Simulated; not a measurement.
# honeycomb GaP under silicene, AA: gap against applied field, fitted and tested on a withheld row

System: honeycomb GaP under silicene, AA, 1 P, 1 Ga and 2 Si in the cell. Cell as run: a = 3.813, b = 3.813, c = 21.567 Å, angles 90.0, 90.0, 120.0°, 4 atoms. From the study “Stack of honeycomb GaP under silicene, unshifted in a perpendicular field”.

Method: plane-wave DFT, PBE-D3(BJ), built-in PAW; response to a field along the normal, atoms held. The program's warnings: xc potential rough in thin density. Semilocal functionals give gaps that are too small, and excitons are not included. The field series itself is without spin-orbit coupling.

The smaller of the gaps on the path and on the k-mesh, counted as 0 under 0.03 eV.

The table, with one value held back:

```
applied field (V/Å)  gap (eV)
               -0.3    0.2842
               -0.1    0.2814
                  0         ?
                0.1    0.2784
                0.5    0.2721
```

**Question.** What gap should the row at applied field = 0 V/Å hold? Fit a suitable law to the other rows.

**Law.** A field shifts band edges to first order where they sit on different layers and to second order through mixing, so the gap is fitted as a parabola in the field. In symbols, E_g = c0 + c1 F + c2 F², with gap in eV.

**Fit.** Least squares on 4 rows gives c0 = 0.279914, c1 = -0.014809 and c2 = -0.0016477.

```
applied field (V/Å)  computed      fit  computed − fit
               -0.3    0.2842  0.28421        -0.00001
               -0.1    0.2814  0.28138         0.00002
                0.1    0.2784  0.27842        -0.00002
                0.5    0.2721  0.27210         0.00000
```

The linear term is -0.0148 eV per V/Å and the quadratic one -0.00165 eV per (V/Å)².

**Prediction.** At applied field = 0 V/Å the law predicts 0.27991 eV. The computed value is 0.2799 eV, within one unit of its last digit of the prediction. The row lies between fitted rows, so this is an interpolation.

Measured cost of this study's runs, whether or not they are used above (PBE-D3(BJ), GaSi2P, 4 atoms, k-mesh 12×12×1, cutoff 420 eV), all on 2 threads of AMD EPYC 9R14 (Zen 4), shared host:

| run | runs | wall time |
| --- | --- | --- |
| SCF, bands and DOS | 2 | 23 s each |
| SCF and bands | 3 | 6.8 to 7.3 s each |

[Logs are printed without paths, hosts, clocks, repeated set-up lines and the standing remarks that a program may print on its own settings, such as how far it seeks lower states.]

[Hosts, paths, dates, database ids (printed as entryN), source tags and the programs' standing remarks are cut or masked in the printed files.]

[Maps of the electrostatic potential energy from the program leave out the sawtooth potential of an applied field or a dipole correction, so their vacuum need not be flat; planar profiles and work functions include it.]
